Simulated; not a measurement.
# H-GeGe-H chair bilayer, AA: dipole of the cell against applied field, fitted and tested on a withheld row

System: H-GeGe-H chair bilayer, AA, 4 H and 4 Ge in the cell. Cell as run: a = 4.046, b = 4.046, c = 26.695 Å, angles 90.0, 90.0, 120.0°, 8 atoms. From the study “H-GeGe-H chair bilayer (AA) in a perpendicular field”.

Method: plane-wave DFT, PBE-D3(BJ), built-in PAW; response to a field along the normal, atoms held. The program's warnings: xc potential rough in thin density. Semilocal functionals give gaps that are too small, and excitons are not included. The field series itself is without spin-orbit coupling.

The table, with one value held back:

```
applied field (V/Å)  dipole of the cell (e·Å)
              -0.05                   -0.0292
                  0                    0.0000
               0.05                    0.0292
                0.1                    0.0585
                0.2                    0.1170
                0.3                         ?
```

Q: Choose a law, fit it, and give the withheld dipole of the cell (applied field = 0.3 V/Å).

**Law.** In a weak field the induced dipole is proportional to the field, so the points should lie on a straight line whose intercept is the permanent dipole. In symbols, p = c0 + c1 F, with dipole of the cell in e·Å.

**Fit.** Least squares on 5 rows: the means are 0.06 for F and 0.0351 for the value; the sums about the means are Sxx = 0.037 and Sxy = 0.02164. So c1 = Sxy/Sxx = 0.584865 and c0 = 0.0351 − c1 × 0.06 = 8.1081e-6.

```
applied field (V/Å)  computed       fit  computed − fit
              -0.05   -0.0292  -0.02924         0.00004
                  0    0.0000   0.00001        -0.00001
               0.05    0.0292   0.02925        -0.00005
                0.1    0.0585   0.05849         0.00001
                0.2    0.1170   0.11698         0.00002
```

The slope, 0.585 e Å²/V, is the response of the cell; times 14.40 eV Å it is a polarisability volume α of 8.42 Å³. Over the cell's area of 14.18 Å², 4πα/A = 7.47 Å, which in a slab model is d (1 − 1/ε).

**Prediction.** At applied field = 0.3 V/Å the law predicts 0.17547 e·Å. The computed value is 0.1756 e·Å, 0.00013 above the prediction (0.1 % of it). The row lies beyond the fitted rows, so this is an extrapolation. The miss is 4.5 times the rms residual of the fit, 0.00003.

Wall times in the study that this comes from, which may hold more runs than are used here (PBE-D3(BJ), GeH, 8 atoms, k-mesh 12×12×1, cutoff 420 eV), all on 4 threads of Arm Neoverse V1, shared host:

| run | runs | wall time |
| --- | --- | --- |
| SCF, bands and DOS | 2 | 48 to 49 s each |
| SCF and bands | 4 | 18 s each |

[Logs are printed without paths, hosts, clocks, repeated set-up lines and the standing remarks that a program may print on its own settings, such as how far it seeks lower states.]

[Hosts, paths, dates, database ids (printed as entryN), source tags and the programs' standing remarks are cut or masked in the printed files.]

[Maps of the electrostatic potential energy from the program leave out the sawtooth potential of an applied field or a dipole correction, so their vacuum need not be flat; planar profiles and work functions include it.]
